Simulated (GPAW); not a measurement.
Computed results, one entry a study.

```cif
data_sise2
_symmetry_space_group_name_H-M 'P 1'
_symmetry_Int_Tables_number 1
_cell_length_a 3.5107
_cell_length_b 3.5107
_cell_length_c 18.8767
_cell_angle_alpha 90.000
_cell_angle_beta 90.000
_cell_angle_gamma 120.000
_cell_volume 201.49
loop_
_atom_site_label
_atom_site_type_symbol
_atom_site_fract_x
_atom_site_fract_y
_atom_site_fract_z
_atom_site_occupancy
Se1 Se 0.66667 0.33333 0.42380 1
Si2 Si 0.00000 0.00000 0.50000 1
Se3 Se 0.33333 0.66667 0.57620 1
_calc_subject '1T-SiSe2 monolayer: simulated STM images'
_calc_method 'GPAW, PAW setups; slab in vacuum (and 1 further level or step)'
_calc_program 'GPAW 26.7.0'
_calc_settings_of_one_run 'mode pw, cutoff 400 eV, PBE, k mesh (9, 9), fermi-dirac smearing, smearing width 0.05 eV, nbands 200, dipole on, probe 5.8 Å, height 3.5 Å, vac 8 Å, STM (-2, -1, 1.5) V'
_calc_cost '3 runs, 4.6 min in all on 1 thread of Arm Neoverse V2, shared host (the runs of this entry)'
_calc_notes 'The images are of Tersoff-Hamann type: an s-wave tip, no tip-sample forces, heights closer than in a microscope. The layer’s cell and atoms come from the relaxation; spin-orbit coupling and temperature are left out.'
_calc_work_function_both_faces_fermi_level_placed_in_the_gap_by_the_smearing '5.39 eV'
_calc_ionisation_energy_from_the_upper_face_highest_filled_level_on_the_mesh '5.68 eV'
_calc_electron_affinity_from_the_upper_face_lowest_empty_kohn_sham_level_on_the_mesh '5.11 eV'
_calc_dipole_along_the_normal '9.5e-6 e Å, near the numerical noise'
_calc_corrugation_at_minus_2_v '0.299 Å'
_calc_corrugation_at_minus_1_v '0.294 Å'
_calc_corrugation_at_1p5_v '0.446 Å'
```

[Logs are printed without paths, hosts, clocks, repeated set-up lines and the standing remarks that a program may print on its own settings, such as how far it seeks lower states.]

[Hosts, paths, dates, database ids (printed as entryN), source tags and the programs' standing remarks are cut or masked in the printed files.]
